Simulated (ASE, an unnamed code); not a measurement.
# Random hcp alloy of Hf and Zr (288 atoms): cheaper and dearer calculations compared, part 3 of 3

One fixed geometry of random hcp alloy of Hf and Zr (288 atoms) is solved on a ladder of settings. A setting counts as converged where the r.m.s. difference of forces stays under 1 % of the r.m.s. force.

unnamed code; Kohn-Sham DFT, PBE, PAW (set soft_2), plane waves.

The cell: 216 Hf and 72 Zr. The host structure and its lattice constant were typed by rule, without a check against the phase diagram. Only the Γ point is sampled, in a cell whose shortest periodic width is 17 Å. The levels lack spin–orbit coupling.

So far. Step 8 (Cutoff 300 eV): Forces differ from the reference by 3.1 meV/Å r.m.s., 1.8 % of their size, over a tolerance of 1 %; the energy by +68 meV/atom and the pressure by +0.12 GPa. The setting is coarser than the default on purpose. Step 9 (Dispersion D3(BJ)+ATM): Forces differ from the reference by 2.0 meV/Å r.m.s., 1.2 % of their size; the pressure by -3.0 GPa.

### 11. What the reference run shows

The comparisons rest on this run, so its electronic structure is set out here.

Length of the force by element:

| element | coordination | atoms | mean length of the force (eV/Å) | spread | least | most |
| --- | --- | --- | --- | --- | --- | --- |
| Hf | all | 216 | 0.274 | 0.114 | 0.0466 | 0.606 |
| Zr | all | 72 | 0.270 | 0.0996 | 0.0874 | 0.585 |

Löwdin charges by element (they lack the spilled electrons, 0.078 e an atom on average):

```
element  coordination  atoms  mean charge (e)  spread   least    most
     Hf           all    216           0.0828  0.0085  0.0567   0.104
     Zr           all     72           0.0629  0.0067  0.0448  0.0836
```

States in the cell by windows of 1 eV, zero at the Fermi level; some projections on atomic orbitals stand beside the total:

| from (eV) | to (eV) | total | Hf d | Zr d | Hf s | Hf f |
| --- | --- | --- | --- | --- | --- | --- |
| -18 | -13 | 0.0 | 0.0 | 0.0 | 0.0 | 0.0 |
| -13 | -12 | 54.9 | 0.0 | 0.0 | 0.0 | 54.9 |
| -12 | -11 | 2973.4 | 0.9 | 0.3 | 0.1 | 2972.4 |
| -11 | -8 | 0.0 | 0.0 | 0.0 | 0.0 | 0.0 |
| -8 | -7 | 1.5 | 0.0 | 0.0 | 1.2 | 0.0 |
| -7 | -6 | 16.5 | 0.2 | 0.1 | 13.1 | 0.0 |
| -6 | -5 | 28.4 | 1.3 | 0.4 | 21.2 | 0.0 |
| -5 | -4 | 92.1 | 16.6 | 4.9 | 55.6 | 0.0 |
| -4 | -3 | 150.8 | 71.1 | 23.2 | 43.9 | 0.0 |
| -3 | -2 | 258.1 | 158.4 | 54.4 | 23.0 | 0.1 |
| -2 | -1 | 271.4 | 182.9 | 64.9 | 9.1 | 0.1 |
| -1 | 0 | 313.1 | 209.2 | 74.3 | 9.1 | 0.2 |
| 0 | 1 | 467.0 | 301.5 | 111.7 | 18.7 | 0.3 |
| 1 | 2 | 391.9 | 257.5 | 87.5 | 11.5 | 0.2 |

The curve was stored every 0.10 eV, coarse against its broadening of 0.08 eV, so these counts are rough.

The stored curve holds about 4160 of the 6480 electrons; the rest, give or take the few that broadening carries across the Fermi level, lie in deeper levels below its range.

Not all projections were asked for or kept, so they needn't add up to the total.

The levels nearest the highest filled one (over half full), pooled over k-points and spins:

```
level less the highest filled one (eV)  occupation
                               -0.0124        1.15
                               -0.0109        1.13
                               -0.0101        1.12
                               -0.0093        1.11
                               -0.0029        1.04
                                     0        1.01
                                0.0017       0.988
                                 0.004       0.962
                                0.0082       0.915
                                0.0114       0.879
                                0.0135       0.855
                                0.0164       0.823
```

Mean Löwdin charges: Hf +0.08, Zr +0.06 e (they miss 0.35 % of the electrons, so they add up to more than the cell's charge). Among metals such projection charges depend strongly on the orbitals used and are no measure of ionicity. Within 0.4 eV of the Fermi level the largest share is Hf d (69 % of the projected weight).

### 12. Distances and neighbours

These statistics describe the geometry on which the runs were made.

Density 11.5 g/cm³, 22.56 Å³ an atom.

g(r), total and by pair (bins of 0.2 Å):

```
r (Å)  total  Hf-Hf  Hf-Zr  Zr-Zr
 3.00   0.50   0.43   0.61   0.42
 3.20  10.19  10.24  10.25   9.90
 3.40   0.00   0.00   0.00   0.00
 3.60   0.00   0.00   0.00   0.00
 3.80   0.00   0.00   0.00   0.00
 4.00   0.00   0.00   0.00   0.00
 4.20   0.00   0.00   0.00   0.00
 4.40   1.84   1.90   1.83   1.35
 4.60   0.83   0.76   0.91   1.12
 4.80   0.00   0.00   0.00   0.00
 5.00   0.57   0.56   0.57   0.58
 5.20   0.13   0.14   0.11   0.15
 5.40   1.20   1.09   1.34   1.23
 5.60   4.09   4.18   4.00   3.90
 5.80   0.00   0.00   0.00   0.00
 6.00   2.99   2.99   2.99   2.96
 6.20   0.00   0.00   0.00   0.00
 6.40   1.31   1.29   1.36   1.16
 6.60   0.00   0.00   0.00   0.00
 6.80   0.00   0.00   0.00   0.00
 7.00   0.21   0.20   0.22   0.24
 7.20   1.91   1.91   1.92   1.80
 7.40   0.46   0.43   0.49   0.52
 7.60   1.45   1.49   1.37   1.52
 7.80   1.74   1.74   1.74   1.76
```

Neighbours by pair of elements; one cutoff, the widest of the pairs' first minima of g(r), serves all pairs of this metal:

```csv
pair A-B,cutoff (Å),bonds,mean length (Å),spread (Å),shortest (Å),B about A,A about B
Hf-Hf,3.62,968,3.17,0.043,3.05,8.96,8.96
Hf-Zr,3.62,656,3.17,0.043,3.05,3.04,9.11
Zr-Zr,3.62,104,3.17,0.045,3.08,2.89,2.89
```

How many atoms have how many bonded neighbours:

```
element  mean   12
     Hf    12  216
     Zr    12   72
```

For some of the pairs, g(r) has its first main peak near 3.17 Å (Hf-Hf), 3.17 Å (Hf-Zr) and 3.17 Å (Zr-Zr). By these cutoffs all Hf atoms have 12 and all Zr atoms have 12 bonded neighbours.

A closer look about Zr144, picked at random: 13 atoms, nearest first, numbered in the order of the input, with positions taken from that point.

| atom | x | y | z | distance (Å) | bonds | Löwdin charge (e) | Fx | Fy | Fz (eV/Å) |
| --- | --- | --- | --- | --- | --- | --- | --- | --- | --- |
| Zr144 | 0.00 | 0.00 | 0.00 | 0.00 | 12 | 0.05 | 0.035 | 0.306 | -0.113 |
| Hf137 | 0.01 | -1.79 | 2.52 | 3.09 | 12 | 0.08 | -0.068 | -0.217 | -0.133 |
| Hf143 | 0.01 | -1.77 | -2.55 | 3.10 | 12 | 0.07 | 0.279 | -0.180 | -0.295 |
| Hf97 | -1.60 | 0.99 | 2.50 | 3.13 | 12 | 0.08 | -0.010 | -0.135 | 0.272 |
| Hf145 | 1.64 | 0.98 | 2.51 | 3.15 | 12 | 0.07 | -0.099 | 0.045 | -0.101 |
| Hf136 | 1.57 | -2.73 | -0.04 | 3.15 | 12 | 0.08 | 0.314 | -0.071 | -0.041 |
| Hf103 | -1.58 | 0.98 | -2.57 | 3.17 | 12 | 0.08 | -0.082 | 0.068 | -0.083 |
| Zr192 | 3.19 | 0.05 | -0.03 | 3.19 | 12 | 0.06 | 0.226 | -0.010 | -0.139 |
| Zr88 | -1.61 | -2.76 | -0.09 | 3.20 | 12 | 0.06 | -0.013 | 0.086 | 0.579 |
| Zr96 | -3.20 | 0.04 | -0.04 | 3.20 | 12 | 0.06 | 0.008 | 0.023 | 0.126 |
| Hf151 | 1.63 | 1.01 | -2.59 | 3.22 | 12 | 0.09 | -0.141 | -0.192 | 0.115 |
| Zr104 | -1.58 | 2.82 | 0.00 | 3.24 | 12 | 0.07 | 0.067 | -0.051 | -0.378 |
| Hf152 | 1.62 | 2.83 | -0.02 | 3.26 | 12 | 0.09 | 0.057 | -0.057 | -0.133 |

The column of bonds counts only the pairs Hf-Hf within 3.62 Å, Hf-Zr within 3.62 Å, Zr-Zr within 3.62 Å; other neighbours, such as metal atoms beside each other in a compound, aren't counted, and periodic images can show an atom twice.

### 13. What came out

* free energy per atom: -12836.9618 eV/atom
* density: 11.53 g/cm³
* pressure: 0.9309 GPa
* r.m.s. force component: 0.1701 eV/Å
* wall time of the 8 DFT runs: 2.8 min

Tightening the reference moves its forces by 0.060 % with a cutoff of 600 eV, within the tolerance. No finished run tests a denser k-mesh on its own, so convergence there is open, and in a cell without a clear gap sampling can be the largest error. Of the other numerical variants, cutoff 300 eV (1.8 %) lies over 1 %. Accuracy low had no effect here: forces stay within 0.002 meV/Å and the energy within 0.002 meV/atom. Among the changes of functional, dispersion, potentials or spin set against this reference, functional LDA moves the forces most, by 27 meV/Å r.m.s. (16 %).

48 levels are partly filled, by over 2 % (at Γ alone), as in a metal. With the cutoffs above, all Hf atoms have 12 and all Zr atoms have 12 bonded neighbours.

**Limits.** The geometry was built by rule, was displaced at random and isn't relaxed at this level: its force components are 0.17 eV/Å r.m.s.

Measured cost of this study's runs, whether or not they are used above (unnamed code, Hf3Zr, 288 atoms, k-mesh 1×1×1), all on 1 × NVIDIA GB200 with 32 threads of Arm Neoverse V2, shared host:

| run | level | cutoff | wall time |
| --- | --- | --- | --- |
| SCF and DOS | PBE | 420 eV | 21 s |
| SCF and DOS | revPBE | 420 eV | 15 s |
| SCF and DOS (altered settings) | PBE | 420 eV | 17 s |
| SCF and DOS (not converged) | PBE, medium-accuracy support functions | 420 eV | 47 s |
| SCF and DOS | PBE | 600 eV | 22 s |
| SCF and DOS | LDA | 420 eV | 16 s |
| SCF and DOS (altered settings) | PBE | 300 eV | 10 s |
| SCF and DOS | PBE+D3(BJ) | 420 eV | 17 s |

[Logs are printed without paths, hosts, clocks, repeated set-up lines and the standing remarks that a program may print on its own settings, such as how far it seeks lower states.]

[Hosts, paths, dates, database ids (printed as entryN), source tags and the programs' standing remarks are cut or masked in the printed files.]
